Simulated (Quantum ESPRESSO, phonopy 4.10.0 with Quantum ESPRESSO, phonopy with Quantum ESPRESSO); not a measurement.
# C, 2 layers: zone-centre modes from displaced atoms, part 2 of 2

Is this structure of C, 2 layers stable at the zone centre?

Quantum ESPRESSO 7.5; DFT PBEsol+D3, plane waves, GBRV ultrasoft pseudopotentials (first level; the others are named where they enter).

So far. Step 2 (Relaxing the cell, Quantum ESPRESSO PBEsol+D3): Little changed from the start: no atom moved by 0.005 Å and no cell edge by 0.1 %. Step 4 (From forces to phonons, Quantum ESPRESSO PBEsol+D3 (own …): The lowest optical mode at Γ lies at 27 cm⁻¹. The 3 lowest optical modes, in which whole layers slide or breathe, lie at 27 and 79 cm⁻¹.

## Step 7: From forces to phonons, Quantum ESPRESSO LDA (own cell)

Level of this step: DFT LDA, scalar-relativistic, plane waves, JTH PAW pseudopotentials (phonopy 4.10.0 with Quantum ESPRESSO).

The input, phonons.py:

```python
import numpy as np
import phonopy

ph = phonopy.load('phonopy_disp.yaml', produce_fc=False, is_nac=False)
f = np.load('forces.npy')
ph.forces = f - f.mean(axis=1, keepdims=True)
ph.produce_force_constants()
ph.symmetrize_force_constants()
ph.run_qpoints([[0, 0, 0]])
print('THz', np.round(ph.qpoints.frequencies[0], 3))
ph.set_irreps([0, 0, 0], degeneracy_tolerance=0.05)
ph.show_irreps()
```

Launch:

```
> python phonons.py
```

Output:

```text
THz [-0.    -0.     0.     0.6    0.6    2.41  26.789 26.865 47.754 47.754
 47.802 47.802]

-------------------------------
  Irreducible representations
-------------------------------
q-point: [0. 0. 0.]
Point group: -3m
Point group at q-point: -3m

Original rotation matrices:

     1         2         3         4         5         6
 --------  --------  --------  --------  --------  --------
  1  0  0  -1  0  0   0 -1  0   0  1  0  -1  1  0   1 -1  0
  0  1  0   0 -1  0   1 -1  0  -1  1  0  -1  0  0   1  0  0
  0  0  1   0  0 -1   0  0  1   0  0 -1   0  0  1   0  0 -1

     7         8         9        10        11        12
 --------  --------  --------  --------  --------  --------
  0  1  0   0 -1  0   1 -1  0  -1  1  0  -1  0  0   1  0  0
  1  0  0  -1  0  0   0 -1  0   0  1  0  -1  1  0   1 -1  0
  0  0 -1   0  0  1   0  0 -1   0  0  1   0  0 -1   0  0  1

Transformation matrix:

 1.000 -0.000  0.000
-0.000  1.000  0.000
 0.000  0.000  1.000

Rotation matrices after transformation matrix:

     E         i        C3        S6        C3        S6
 --------  --------  --------  --------  --------  --------
  1  0  0  -1  0  0   0 -1  0   0  1  0  -1  1  0   1 -1  0
  0  1  0   0 -1  0   1 -1  0  -1  1  0  -1  0  0   1  0  0
  0  0  1   0  0 -1   0  0  1   0  0 -1   0  0  1   0  0 -1

    C2'       sgd       C2'       sgd       C2'       sgd
 --------  --------  --------  --------  --------  --------
  0  1  0   0 -1  0   1 -1  0  -1  1  0  -1  0  0   1  0  0
  1  0  0  -1  0  0   0 -1  0   0  1  0  -1  1  0   1 -1  0
  0  0 -1   0  0  1   0  0 -1   0  0  1   0  0 -1   0  0  1

Character table:

  1 (  -0.000): Not found. Try adjusting tolerance value in IRREPS.
    ( 3,   0.0) ( 3, 180.0) ( 0,   0.0) ( 0,   0.0) ( 0,   0.0) ( 0,   0.0)
    ( 1, 180.0) ( 1,   0.0) ( 1, 180.0) ( 1,   0.0) ( 1, 180.0) ( 1,   0.0)

  4 (   0.600): Eg
    ( 2,   0.0) ( 2,   0.0) ( 1, 180.0) ( 1, 180.0) ( 1, 180.0) ( 1, 180.0)
    ( 0,   0.0) ( 0,   0.0) ( 0,   0.0) ( 0,   0.0) ( 0,   0.0) ( 0,   0.0)

  6 (   2.410): A1g
    ( 1,   0.0) ( 1,   0.0) ( 1,   0.0) ( 1,   0.0) ( 1,   0.0) ( 1,   0.0)
    ( 1,   0.0) ( 1,   0.0) ( 1,   0.0) ( 1,   0.0) ( 1,   0.0) ( 1,   0.0)

  7 (  26.789): A1g
    ( 1,   0.0) ( 1,   0.0) ( 1,   0.0) ( 1,   0.0) ( 1,   0.0) ( 1,   0.0)
    ( 1,   0.0) ( 1,   0.0) ( 1,   0.0) ( 1,   0.0) ( 1,   0.0) ( 1,   0.0)

  8 (  26.865): A2u
    ( 1,   0.0) ( 1, 180.0) ( 1,   0.0) ( 1, 180.0) ( 1,   0.0) ( 1, 180.0)
    ( 1, 180.0) ( 1,   0.0) ( 1, 180.0) ( 1,   0.0) ( 1, 180.0) ( 1,   0.0)

  9 (  47.754): Not found. Try adjusting tolerance value in IRREPS.
    ( 4,   0.0) ( 0,   0.0) ( 2, 180.0) ( 0,   0.0) ( 2, 180.0) ( 0,   0.0)
    ( 0,   0.0) ( 0,   0.0) ( 0,   0.0) ( 0,   0.0) ( 0,   0.0) ( 0,   0.0)
```

Numbers from this step:

- highest optical zone-centre mode (no LO-TO term): 1595 cm⁻¹
- lowest optical zone-centre mode: 20.03 cm⁻¹

No LO-TO term; unit eigenvectors of the mass-weighted matrix. Modes at Γ:

| mode | frequency (cm⁻¹) |
| --- | --- |
| 1 | 0.0 |
| 2 | 0.0 |
| 3 | 0.0 |
| 4 | 20.0 |
| 5 | 20.0 |
| 6 | 80.4 |
| 7 | 893.6 |
| 8 | 896.1 |
| 9 | 1592.9 |
| 10 | 1592.9 |
| 11 | 1594.5 |
| 12 | 1594.5 |

The highest optical mode goes from 1572 cm⁻¹ in the first level to 1595 cm⁻¹, in a cell 1.3 % smaller, which alone would push it that way. The 3 lowest optical modes, in which whole layers slide or breathe, lie at 20 and 80 cm⁻¹.

## Step 8: Side by side: Quantum ESPRESSO PBEsol+D3 GBRV ultrasoft 45 (own cell) and Quantum ESPRESSO LDA JTH PAW 50 (own cell)

Modes are matched by rank at each shared wavevector, so modes of unlike symmetry can be paired where their order differs.

Worked out from the results:

```yaml
root_mean_square_difference: 17.73 cm⁻¹
largest_difference: 22.27 cm⁻¹
```

Mode numbers are those of the first run; the acoustic modes at Γ are left out. Frequencies side by side, by row:

| q (reciprocal lattice) | mode | Quantum ESPRESSO PBEsol+D3 GBRV ultrasoft 45 (own cell) (cm⁻¹) | Quantum ESPRESSO LDA JTH PAW 50 (own cell) (cm⁻¹) |
| --- | --- | --- | --- |
| 0 0 0 | 4 | 27.18 | 20.03 |
| 0 0 0 | 5 | 27.18 | 20.03 |
| 0 0 0 | 6 | 79.26 | 80.4 |
| 0 0 0 | 7 | 874.4 | 893.6 |
| 0 0 0 | 8 | 876.6 | 896.1 |
| 0 0 0 | 9 | 1571 | 1593 |
| 0 0 0 | 10 | 1571 | 1593 |
| 0 0 0 | 11 | 1572 | 1595 |
| 0 0 0 | 12 | 1572 | 1595 |

The largest difference on the solved modes is 22.3 cm⁻¹, 1.4 % of the first level's highest frequency, between 1572 and 1595 cm⁻¹ as paired by rank.

## Step 9: The ladder

Results and cost are set side by side.

Optical modes at the zone centre, no LO-TO term; the CPU times of displaced-cell rows hold their relaxation where they had one. Levels:

| level | volume (Å³/atom) | highest (cm⁻¹) | median (cm⁻¹) | lowest optical (cm⁻¹) | imaginary modes | CPU time (s) |
| --- | --- | --- | --- | --- | --- | --- |
| Quantum ESPRESSO PBEsol+D3 GBRV ultrasoft 45 (own cell) | 24.02 | 1572 | 876.6 | 27.2 | 0 | 443.8 |
| Quantum ESPRESSO LDA JTH PAW 50 (own cell) | 23.71 | 1594 | 896.1 | 20 | 0 | 935.2 |

The highest mode spans 1572.2 to 1594.5 cm⁻¹ over the rows, and the CPU time as listed a factor of about 2.

## Step 10: Outcome

```json
{
 "space group after relaxation": "P-3m1",
 "highest and lowest optical mode, Quantum ESPRESSO PBEsol+D3 GBRV ultrasoft 45 (own cell)": "1572 and 27 cm⁻¹",
 "highest and lowest optical mode, Quantum ESPRESSO LDA JTH PAW 50 (own cell)": "1594 and 20 cm⁻¹",
 "highest optical zone-centre mode (no LO-TO term) (first level)": "1572 cm⁻¹"
}
```

**Reading.** With Quantum ESPRESSO PBEsol+D3 the optical modes of C at the zone centre run from 27 to 1572 cm⁻¹, so it is stable at Γ. Each in its own relaxed cell, Quantum ESPRESSO LDA JTH PAW 50 misses Quantum ESPRESSO PBEsol+D3 GBRV ultrasoft 45 by 1.1 % of its highest frequency (root mean square). The rigid-layer modes lie at 27 and 79 cm⁻¹ with PBEsol+D3; 20 and 80 cm⁻¹ with LDA. The shear modes among them rest on in-plane shifts of a few thousandths of an Å and are less sure than the breathing modes. Where modes are paired by rank, a crossing of modes can hide larger changes than these shares show. No row of the table has an imaginary mode at the zone centre; other wavevectors were not solved. These are harmonic frequencies at zero temperature: anharmonic shifts and linewidths and thermal expansion are left out. The sheet is repeated along c with vacuum between and no cut of the Coulomb interaction. In a metal the frequencies hang on the k mesh and the smearing, most of all near Kohn anomalies. The slab follows the bulk's usual stacking. Volumes include the vacuum, so their changes are changes of area. Without a dispersion term the binding between layers is left to the functional's own error: LDA binds by chance, gradient-corrected functionals hardly bind.

Wall times in the study that this comes from, which may hold more runs than are used here (Quantum ESPRESSO, C, 4 atoms, k-mesh 15×15×1), all on 4 threads of Arm Neoverse V1, shared host:

| run | level | supercell | wall time |
| --- | --- | --- | --- |
| relax cell and atoms | PBEsol+D3 | – | 55 s |
| forces on displaced supercells | PBEsol+D3 | 1×1×1 | 58 s |
| forces on displaced supercells | LDA | 1×1×1 | 2 min |

[Host names and launcher messages were left out of these logs when they were recorded.]

[Logs are printed without paths, hosts, clocks, repeated set-up lines and the standing remarks that a program may print on its own settings, such as how far it seeks lower states.]

[Hosts, paths, dates, database ids (printed as entryN), source tags and the programs' standing remarks are cut or masked in the printed files.]
